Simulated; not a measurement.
**GaN/AlN: short-period superlattices**

How do the layer thicknesses change the gap of GaN/AlN? The crystals are GaN wurtzite(0001) and AlN wurtzite(0001), on a common net of side 3.175 Å (-1.4 % and +1.4 % against typed lattice constants near PBE's). Layer spacings come from each crystal relaxed along the normal on that net, and the joins take bond lengths estimated from both crystals. The stacks are then relaxed. The first steps treat the bulk crystals alone. PBEsol has lattice constants of its own, so the true strain differs.

Main program and level: unnamed code; PBEsol DFT, plane waves, PAW files, in the first sound run; inputs show where later runs differ.

## (1) Set-up

Symmetry: P6_3mc, No. 186, hexagonal system. Conventional cell: a = 3.175 Å, b = 3.175 Å, c = 5.291 Å, α = 90.00°, β = 90.00°, γ = 120.00°. Nearest to Ga lie 4 N at 1.95 to 1.99 Å. Nearest to N lie 4 Ga at 1.95 to 1.99 Å. Farther neighbours and most contacts between anions are not listed.

## (2) Relaxing along the normal, strain -0.014, crystal GaN wurtzite(0001)

The crystal is held to the common net and relaxed along the normal.

The input, input.yaml:

```yaml
crystal:
  lattice:
    - [3.175, 0.0, 0.0]
    - [-1.5875, 2.749630657, 0.0]
    - [0.0, 0.0, 5.2912608696]
  atoms:
    - { symbol: Ga, position: [0.3333333333, 0.6666666667, 0.0] }
    - { symbol: "N", position: [0.3333333333, 0.6666666667, 0.377] }
    - { symbol: Ga, position: [0.6666666667, 0.3333333333, 0.5] }
    - { symbol: "N", position: [0.6666666667, 0.3333333333, 0.877] }
kpoints:
  mp_grid: { grid: [8, 8, 4] }
scf:
  occupations: { method: fixed }
  max_iter: 120
hamiltonian:
  xc: pbesol
output: {}
relax:
  f_tol: 0.01
  max_steps: 40
  cell: { fix: [a, b, angles] }
```

Command:

```sh
dft run input.yaml --threads 4 --pin off --max-ram 10240MiB --backend cpu --events-out ev --progress --plain --runs-dir out
```

Numbers of over 12 decimals in the logs are rounded to 6 here.

The log of the run:

```text
Engine: dft, aarch64-unknown-linux-gnu
Pseudopotentials: kind: paw
Pseudopotential: Ga, paw, valence charge 13, recommended cutoff 420 eV (normal), Ga.paw
Pseudopotential: N, paw, valence charge 5, recommended cutoff 420 eV (normal), N.paw
Functional definition: PBEsol
  exchange = pbesol_x
  correlation = pbesol_c
Crystal: 4 atoms, lattice volume = 46.193 Å³
Basis set: ecut = 420 eV, 893 PW (Γ), exchange–correlation on 48×48×72 points (8 copies of the dense FFT grid, shifted against one another)
Bands: 22, of which v1, the nominal top of the filled ones, is band 18 counted from 1 (17 counted from 0)
Symmetry: 12 space group operations
Space group: P63mc (ITA 186), of the structure as read, at distance tolerance 3.6e-5 Å
k-points: 30 of 256 (time reversal used)
Non-local potential: Ga, projectors of the file, l = 0: 2, l = 1: 2, l = 2: 3, l = 3: 1
Non-local potential: N, projectors of the file, l = 0: 2, l = 1: 2, l = 2: 1
PAW form: soft (Blöchl's): semilocal exchange-correlation on the pseudo side does not see the compensation charge
PAW frozen core: Ga, regenerated for the run's functional, and the local potential with it (the file was generated under x = pbe(κ = 0.804, μ = 0.219515), c = pbe(β = 0.066725))
PAW frozen core: N, regenerated for the run's functional, and the local potential with it (the file was generated under x = pbe(κ = 0.804, μ = 0.219515), c = pbe(β = 0.066725))
PAW one-centre angular grid: Ga, 590 points (default); XC on 64 Gauss nodes
PAW one-centre angular grid: N, 110 points (default); XC on 64 Gauss nodes
Initial density: superposition of atomic densities (neutral atoms: chi_scale 0, normalization atom), corrected by the library's trained network
Initial wavefunctions: pseudopotential atomic-orbital guess
Functional: x = pbesol(κ = 0.804, μ = 0.123457), c = pbesol(β = 0.046)
SCF iter   1: F=—  HF=-8245.689433 eV  |F-HF|=—  |Δ(HF+E_count)|=         —  Δρ=1.27e-2  dr2=7.26e-2  ethr=1.77e-3  ⟨swp⟩=4.2  Hψ=2329  notcnv=0  defer=31
preconditioner: auto → Resta (q_TF=auto, 2.617 Å⁻¹)  ε∞=5.0  [insulator: Δε(μ)=1.614 eV  Ē_g=16.393 eV  n_scr=22 (ndim 8)  ℏωp=32.8 eV  f_vac=0.009  ε∞_Penn≈5.0]
SCF iter   2: F=—  HF=-8245.669149 eV  |F-HF|=—  |Δ(HF+E_count)|=   2.03e-2  Δρ=1.83e-3  dr2=1.57e-3  ethr=2.02e-4  ⟨swp⟩=2.1  Hψ=1094  notcnv=0  defer=60
SCF iter   3: F=—  HF=-8245.668979 eV  |F-HF|=—  |Δ(HF+E_count)|=   1.70e-4  Δρ=8.92e-4  dr2=2.81e-4  ethr=4.36e-6  ⟨swp⟩=2.1  Hψ=898  notcnv=0  defer=60
SCF iter   4: F=—  HF=-8245.669008 eV  |F-HF|=—  |Δ(HF+E_count)|=   2.85e-5  Δρ=1.86e-4  dr2=1.68e-5  ethr=7.82e-7  ⟨swp⟩=2.1  Hψ=1206  notcnv=0  defer=18
SCF iter   5: F=—  HF=-8245.668982 eV  |F-HF|=—  |Δ(HF+E_count)|=   2.55e-5  Δρ=1.08e-4  dr2=3.53e-6  ethr=4.66e-8  ⟨swp⟩=2.0  Hψ=1196  notcnv=0
SCF iter   6: F=-8245.668985 eV  HF=-8245.668985 eV  |F-HF|=4.22e-8  |Δ(HF+E_count)|=   2.48e-6  Δρ=1.63e-5  dr2=9.36e-8  ethr=2.78e-10  ⟨swp⟩=3.0  Hψ=2902  notcnv=0
SCF 1 converged in 6 iterations: F = -8245.668985 eV  dr2 = 9.36e-8
  greatest PAW one-centre occupation: 0.995 electrons in one spin orbital (limit 2), on the Ga atom at site 2 (counted from 0), in its partial waves of l = 2
relax step   1: F+E_penalty+E_count = -8245.66898490 eV  Δ(F+E_penalty+E_count) = +0.000e0 eV  max|allowed force component| = 2.020e-1 eV/Å  Δτ_max = 0.0000 Å  P = -2.649 GPa  Ω = 46.193 Å³  fix = [a, b, alpha, beta, gamma]  reactions: a +0.079, b +0.079 GPa  (6 SCF iters, dr2 threshold 1.00e-7 eV, accepted)
Crystal: 4 atoms, lattice volume = 45.533 Å³
Initial density: handed on by an earlier stage of this run
Initial wavefunctions: those handed on with the density
iter 1 solved again at ethr=1.18e-5 eV; its pass at ethr=3.10e-3 eV (dr2=4.26e-3 eV) is discarded
SCF iter   1: F=—  HF=-8245.692129 eV  |F-HF|=—  |Δ(HF+E_count)|=         —  Δρ=3.24e-3  dr2=4.52e-3  ethr=1.18e-5  ⟨swp⟩=2.0  Hψ=3415  notcnv=0  defer=30
automatic band count: iteration 1 solves 21 bands in place of 22: the levels show a gap, and the empty bands left out lie too high to hold charge; the band table lists the bands solved (type scf.n_extra_bands for more)
preconditioner: auto → Resta (q_TF=auto, 2.624 Å⁻¹)  ε∞=5.3  [insulator: Δε(μ)=1.874 eV  Ē_g=16.003 eV  n_scr=22 (ndim 8)  ℏωp=33.0 eV  f_vac=0.005  ε∞_Penn≈5.3]
SCF iter   2: F=—  HF=-8245.690925 eV  |F-HF|=—  |Δ(HF+E_count)|=   1.20e-3  Δρ=1.04e-3  dr2=3.33e-4  ethr=1.18e-5  ⟨swp⟩=2.0  Hψ=868  notcnv=0  defer=30
SCF iter   3: F=—  HF=-8245.690869 eV  |F-HF|=—  |Δ(HF+E_count)|=   5.62e-5  Δρ=4.96e-4  dr2=8.32e-5  ethr=9.26e-7  ⟨swp⟩=1.6  Hψ=890  notcnv=0  defer=10
SCF iter   4: F=—  HF=-8245.690866 eV  |F-HF|=—  |Δ(HF+E_count)|=   3.26e-6  Δρ=1.10e-4  dr2=4.86e-6  ethr=2.31e-7  ⟨swp⟩=2.4  Hψ=1164  notcnv=0  defer=30
SCF iter   5: F=—  HF=-8245.690863 eV  |F-HF|=—  |Δ(HF+E_count)|=   3.16e-6  Δρ=5.85e-5  dr2=1.08e-6  ethr=1.35e-8  ⟨swp⟩=2.0  Hψ=1166  notcnv=0  defer=28
SCF iter   6: F=-8245.690863 eV  HF=-8245.690863 eV  |F-HF|=3.42e-8  |Δ(HF+E_count)|=   4.95e-7  Δρ=1.09e-5  dr2=4.91e-8  ethr=1.11e-9  ⟨swp⟩=4.0  Hψ=2371  notcnv=0
SCF 2 converged in 6 iterations: F = -8245.690863 eV  dr2 = 4.91e-8
  greatest PAW one-centre occupation: 0.995 electrons in one spin orbital (limit 2), on the Ga atom at site 0 (counted from 0), in its partial waves of l = 2
relax step   2: F+E_penalty+E_count = -8245.69086325 eV  Δ(F+E_penalty+E_count) = -2.188e-2 eV  max|allowed force component| = 1.752e-1 eV/Å  Δτ_max = 0.0035 Å  P = -0.070 GPa  Ω = 45.533 Å³  energy of the carried Pulay correction = +2.138e-3 eV  fix = [a, b, alpha, beta, gamma]  reactions: a +1.230, b +1.230 GPa  (6 SCF iters, dr2 threshold 4.00e-7 eV, accepted)
Crystal: 4 atoms, lattice volume = 45.286 Å³
iter 1 solved again at ethr=1.69e-6 eV; its pass at ethr=3.10e-3 eV (dr2=6.07e-4 eV) is discarded
SCF iter   1: F=—  HF=-8245.695062 eV  |F-HF|=—  |Δ(HF+E_count)|=         —  Δρ=1.21e-3  dr2=6.70e-4  ethr=1.69e-6  ⟨swp⟩=2.0  Hψ=3055  notcnv=0  defer=29
automatic band count: iteration 1 solves 21 bands in place of 22: the levels show a gap, and the empty bands left out lie too high to hold charge; the band table lists the bands solved (type scf.n_extra_bands for more)
preconditioner: auto → Resta (q_TF=auto, 2.626 Å⁻¹)  ε∞=5.3  [insulator: Δε(μ)=1.909 eV  Ē_g=16.037 eV  n_scr=22 (ndim 8)  ℏωp=33.1 eV  f_vac=0.006  ε∞_Penn≈5.3]
SCF iter   2: F=—  HF=-8245.694884 eV  |F-HF|=—  |Δ(HF+E_count)|=   1.78e-4  Δρ=4.02e-4  dr2=6.20e-5  ethr=1.69e-6  ⟨swp⟩=2.0  Hψ=855  notcnv=0  defer=30
SCF iter   3: F=—  HF=-8245.694862 eV  |F-HF|=—  |Δ(HF+E_count)|=   2.29e-5  Δρ=1.78e-4  dr2=1.26e-5  ethr=1.72e-7  ⟨swp⟩=2.0  Hψ=1168  notcnv=0
SCF iter   4: F=—  HF=-8245.694861 eV  |F-HF|=—  |Δ(HF+E_count)|=   8.51e-7  Δρ=3.44e-5  dr2=5.34e-7  ethr=3.50e-8  ⟨swp⟩=2.9  Hψ=1219  notcnv=0  defer=1
SCF iter   5: F=-8245.694861 eV  HF=-8245.694861 eV  |F-HF|=2.00e-7  |Δ(HF+E_count)|=   9.05e-8  Δρ=2.09e-5  dr2=1.25e-7  ethr=1.11e-9  ⟨swp⟩=4.5  Hψ=2433  notcnv=0
SCF 3 converged in 5 iterations: F = -8245.694861 eV  dr2 = 1.25e-7
relax step   3: F+E_penalty+E_count = -8245.69486059 eV  Δ(F+E_penalty+E_count) = -3.997e-3 eV  max|allowed force component| = 8.407e-2 eV/Å  Δτ_max = 0.0021 Å  P = +0.925 GPa  Ω = 45.286 Å³  energy of the carried Pulay correction = +2.944e-3 eV  fix = [a, b, alpha, beta, gamma]  reactions: a +1.429, b +1.429 GPa  (5 SCF iters, dr2 threshold 4.00e-7 eV, accepted)
[...]
relax step   4: F+E_penalty+E_count = -8245.69540758 eV  Δ(F+E_penalty+E_count) = -5.470e-4 eV  max|allowed force component| = 1.039e-4 eV/Å  Δτ_max = 0.0041 Å  P = +0.737 GPa  Ω = 45.325 Å³  energy of the carried Pulay correction = +2.817e-3 eV  fix = [a, b, alpha, beta, gamma]  reactions: a +1.065, b +1.065 GPa  (4 SCF iters, dr2 threshold 4.00e-7 eV, accepted)
[...]
relax step   5: F+E_penalty+E_count = -8245.69538070 eV  Δ(F+E_penalty+E_count) = +2.688e-5 eV  max|allowed force component| = 2.330e-4 eV/Å  Δτ_max = 0.0001 Å  P = +0.699 GPa  Ω = 45.334 Å³  energy of the carried Pulay correction = +2.788e-3 eV  fix = [a, b, alpha, beta, gamma]  reactions: a +1.047, b +1.047 GPa  (4 SCF iters, dr2 threshold 1.60e-8 eV, accepted)
[...]
relax step   6: F+E_penalty+E_count = -8245.69294083 eV  Δ(F+E_penalty+E_count) = +2.440e-3 eV  max|allowed force component| = 6.302e-4 eV/Å  Δτ_max = 0.0000 Å  P = +0.624 GPa  Ω = 45.334 Å³  fix = [a, b, alpha, beta, gamma]  reactions: a +1.000, b +1.000 GPa  stress off target by 1.26e-1 GPa on what of the cell is left free  SCF on the basis re-selected at this cell (its energy is not comparable with the rows above)  (6 SCF iters)
[...]
relax step   7: F+E_penalty+E_count = -8245.69299417 eV  Δ(F+E_penalty+E_count) = -5.333e-5 eV  max|allowed force component| = 2.486e-4 eV/Å  Δτ_max = 0.0001 Å  P = +0.686 GPa  Ω = 45.320 Å³  energy of the carried Pulay correction = +4.789e-5 eV  fix = [a, b, alpha, beta, gamma]  reactions: a +1.029, b +1.029 GPa  (4 SCF iters, dr2 threshold 3.99e-8 eV, accepted)
iter 1 solved again at ethr=2.09e-8 eV; its pass at ethr=3.10e-3 eV (dr2=7.51e-6 eV) is discarded
SCF iter   1: F=—  HF=-8245.692944 eV  |F-HF|=—  |Δ(HF+E_count)|=         —  Δρ=4.01e-6  dr2=2.82e-9  ethr=2.09e-8  ⟨swp⟩=3.1  Hψ=4323  notcnv=0  defer=60
preconditioner: auto → Resta (q_TF=auto, 2.626 Å⁻¹)  ε∞=5.0  [insulator: Δε(μ)=1.886 eV  Ē_g=16.547 eV  n_scr=22 (ndim 8)  ℏωp=33.1 eV  f_vac=0.007  ε∞_Penn≈5.0]
SCF iter   2: F=—  HF=-8245.692927 eV  |F-HF|=—  |Δ(HF+E_count)|=   1.67e-5  Δρ=2.11e-6  dr2=9.47e-10  ethr=7.84e-12  ⟨swp⟩=2.1  Hψ=1203  notcnv=0  defer=5
SCF iter   3: F=—  HF=-8245.692927 eV  |F-HF|=—  |Δ(HF+E_count)|=  4.66e-10  Δρ=1.13e-6  dr2=3.49e-10  ethr=2.63e-12  ⟨swp⟩=2.5  Hψ=1207  notcnv=0  defer=5
SCF iter   4: F=-8245.692927 eV  HF=-8245.692927 eV  |F-HF|=5.46e-12  |Δ(HF+E_count)|=  2.80e-10  Δρ=2.28e-7  dr2=1.37e-11  ethr=1.00e-12  ⟨swp⟩=2.2  Hψ=2593  notcnv=0
SCF 8 converged in 4 iterations: F = -8245.692927 eV  dr2 = 1.37e-11
relax step   8: F+E_penalty+E_count = -8245.69292695 eV  Δ(F+E_penalty+E_count) = +6.722e-5 eV  max|allowed force component| = 2.830e-4 eV/Å  Δτ_max = 0.0000 Å  P = +0.685 GPa  Ω = 45.320 Å³  fix = [a, b, alpha, beta, gamma]  reactions: a +1.029, b +1.029 GPa  stress off target by 1.51e-3 GPa on what of the cell is left free  SCF on the basis re-selected at this cell (its energy is not comparable with the rows above)  (4 SCF iters)
basis re-selected at this cell: Δ(F+E_penalty+E_count) = +6.722e-5 eV, ΔP = -0.001 GPa vs the last step (what re-selecting the basis moved, of the pressure what is left beyond the Pulay correction that the steps carried, after the strain that the cell walked since its last selection, with what the two solves' SCF thresholds leave and, on support functions, any second-order correction that the steps lacked; it is no m [...]
SCF converged after 4 iterations
Free energy (F): -8245.692927 eV
Harris-Foulkes:  -8245.692927 eV  (|F-HF|=5.46e-12)
Internal energy: -8245.692927 eV  (E = F + TS)
E sigma→0 (E₀):  -8245.692927 eV
Fermi energy:    9.686946 eV
--- Per-component energies (eV) ---
  E_band       = -11.351599
  E_kinetic    = 493.846165
  E_local      = -3891.410463  (includes V_loc(G=0)·N_el)
  E_nonlocal   = 951.083653
  E_hartree    = 1788.699320
  E_xc         = -255.529026
  E_vxc        = -267.922812  (∫ρ·V_xc dr)
  E_paw        = -4152.040608  (= ΣΔE_a)
  E_vpaw       = -874.346885  (= ΣTr[D̂ρ^β])
  E_aug_tail   = 0.000100  (compensation charges beyond the density's cutoff)
  E_ewald      = -3182.124222
  E_core_change = 1.782153  (= ΣΔE_core)
  E_smearing   = -0.000000  (= −TS)
  E_closure    = 0.000000  (closes the sum)
  Σ components = -8245.692927   (vs F -8245.692927, Δ=0.00e0)
--- Forces (eV/Å), atoms counted from 1 ---
  atom   1  Ga     0.00000000     0.00000000     0.00028284
  atom   2  N     -0.00000000    -0.00000000    -0.00028309
  atom   3  Ga    -0.00000000     0.00000000     0.00028284
  atom   4  N     -0.00000000     0.00000000    -0.00028309
  max |Σ_I F_I| component: 5.15e-7 eV/Å
--- Stress (GPa, compression-positive) ---
        1.028623       0.000000       0.000000
        0.000000       1.028623       0.000000
        0.000000       0.000000      -0.001507
  P = ⅓ Tr σ = 0.6852 GPa (6.852 kbar)
--- Relaxed structure (6 steps of the walk, 6 accepted, 2 SCFs on fresh bases) ---
  F+E_penalty+E_count = -8245.69292695 eV   max|allowed force component| = 2.830e-4 eV/Å   (the final SCF, on the basis selected at the relaxed cell)
  cell:  # Å, volume = 45.3197 Å³
    - [3.175000, 0, 0.0]
    - [-1.587500, 2.749631, 0.0]
    - [0.0, 0.0, 5.191212]
  atoms:
    - { symbol: Ga, position: [0.333333, 0.666667, 0.00049197] }
    - { symbol: N, position: [0.333333, 0.666667, 0.376508] }
    - { symbol: Ga, position: [0.666667, 0.333333, 0.500492] }
    - { symbol: N, position: [0.666667, 0.333333, 0.876508] }
```

Run time: 5.9 s. Hardware: 4 threads of Arm Neoverse V1, shared host; peak memory 0.36 GiB.

The steps of the relaxation:

```
step  energy less that of the first step (eV)  largest force component (eV/Å)  pressure (GPa)  volume (Å³)
   1                                   0.0000                          0.2020           -2.65        46.19
   2                                  -0.0219                          0.1752           -0.07        45.53
   3                                  -0.0259                          0.0841            0.93        45.29
   4                                  -0.0264                          0.0001            0.74        45.33
   5                                  -0.0264                          0.0002            0.70        45.33
  6*                                  -0.0240                          0.0006            0.62        45.33
   7                                  -0.0240                          0.0002            0.69        45.32
  8*                                  -0.0239                          0.0003            0.69        45.32
```

Relaxation steps marked * repeat the geometry before them on a plane-wave basis chosen anew for their cell, so energy and pressure can jump there.

The run keeps the 12 symmetry operations that it works with, so distortions that break them were not tested.

```
conventional cell, symmetrised  before  after  change
                         a (Å)   3.175  3.175  -0.0 %
                         b (Å)   3.175  3.175  -0.0 %
                         c (Å)   5.291  5.191  -1.9 %
              volume (Å³/atom)   11.55  11.33  -1.9 %
```

Final coordinates:

```xyz
4
Lattice="3.1750 0.0000 0.0000 -1.5875 2.7496 0.0000 0.0000 0.0000 5.1912" Properties=species:S:1:pos:R:3 pbc="T T T"
Ga    0.0000    1.8331    0.0026
N     0.0000    1.8331    1.9545
Ga    1.5875    0.9165    2.5982
N     1.5875    0.9165    4.5501
```

This step gave:

```yaml
free_energy: -8245.6929 eV
fermi_energy: 9.687 eV
pressure: 0.6852 GPa
```

The relaxation ends with a largest force component of 2.8e-4 eV/Å.

## (3) The bulk crystal and its band edges, strain -0.014, crystal GaN wurtzite(0001)

The band edges of this cell are searched, off the mesh as well.

The input, input.yaml:

```yaml
crystal:
  lattice:
    - [3.175, 0.0, 0.0]
    - [-1.5875, 2.749630657, 0.0]
    - [0.0, 0.0, 5.1912115734]
  atoms:
    - { symbol: Ga, position: [0.3333333333, 0.6666666667, 0.0004919699] }
    - { symbol: "N", position: [0.3333333333, 0.6666666667, 0.3765080301] }
    - { symbol: Ga, position: [0.6666666667, 0.3333333333, 0.5004919699] }
    - { symbol: "N", position: [0.6666666667, 0.3333333333, 0.8765080301] }
kpoints:
  mp_grid: { grid: [12, 12, 6] }
  band_path: { path: [VBM, CBM], npoints: 24 }
scf:
  occupations: { method: fixed }
  max_iter: 120
hamiltonian:
  xc: pbesol
output:
  eigenvalues: true
checkpoint:
  write: GaN.run
  compress: false
  write_wavefunctions: false
```

The log of the run:

```text
[...]
Crystal: 4 atoms, lattice volume = 45.320 Å³
Basis set: ecut = 420 eV, 893 PW (Γ)
Bands: 22, of which v1, the nominal top of the filled ones, is band 18 counted from 1 (17 counted from 0)
Symmetry: 12 space group operations
[...]
k-points: 76 of 864 (time reversal used)
[...]
SCF iter   1: F=—  HF=-8245.713602 eV  |F-HF|=—  |Δ(HF+E_count)|=         —  Δρ=1.27e-2  dr2=7.08e-2  ethr=1.77e-3  ⟨swp⟩=4.3  Hψ=5938  notcnv=0  defer=72
[...]
SCF iter   7: F=-8245.693451 eV  HF=-8245.693451 eV  |F-HF|=5.42e-9  |Δ(HF+E_count)|=   1.06e-7  Δρ=3.19e-6  dr2=4.86e-9  ethr=2.78e-10  ⟨swp⟩=4.3  Hψ=5254  notcnv=0
SCF 1 converged in 7 iterations: F = -8245.693451 eV  dr2 = 4.86e-9
[...]
NSCF: frozen V_eff on 28 k-points
[...]
SCF converged after 7 iterations
Free energy (F): -8245.693451 eV
[...]
Internal energy: -8245.693451 eV  (E = F + TS)
E sigma→0 (E₀):  -8245.693451 eV
Fermi energy:    9.686575 eV
[...]
--- Band table (eV; the first three rows and the last of 76) ---
  k-point 0: bands = [... 14 lower, 8.6441, 9.6201, 9.6866, 9.6866, 11.5728, 13.9434, 18.7791, 19.5488]
  k-point 1: bands = [... 14 lower, 8.7107, 8.7996, 9.6137, 9.6137, 12.2605, 13.9955, 18.5888, 19.5810]
  k-point 2: bands = [... 14 lower, 8.8950, 8.8950, 9.4158, 9.4158, 13.2598, 14.0769, 18.1932, 18.6160]
  k-point 75: bands = [... 14 lower, 5.3885, 5.3885, 8.1545, 8.1545, 16.0175, 16.0175, 16.8719, 16.8719]
```

Wall time 3.3 s (4 threads); peak memory 0.38 GiB.

The column dr2 measures how far the density is from self-consistency, as an energy; F and HF (Harris–Foulkes) agree once it is small.

This step gave:

```yaml
free_energy: -8245.6935 eV
gap_on_the_k_mesh: 1.886 eV
gap_on_path: 1.886 eV, by band count; negative where bands overlap
edge_places_on_path: 0, 0 1/A along the path
```

Levels at VBM (eV): -7.20, -1.04, -1.04, -0.07, 0.00, 0.00, 1.89, 4.26.

The searched edges give 1.89 eV, as on the mesh.

(Part 1 of 6 ends here.)

[Logs are printed without paths, hosts, clocks, repeated set-up lines and the standing remarks that a program may print on its own settings, such as how far it seeks lower states.]

[Hosts, paths, dates, database ids (printed as entryN), source tags and the programs' standing remarks are cut or masked in the printed files.]
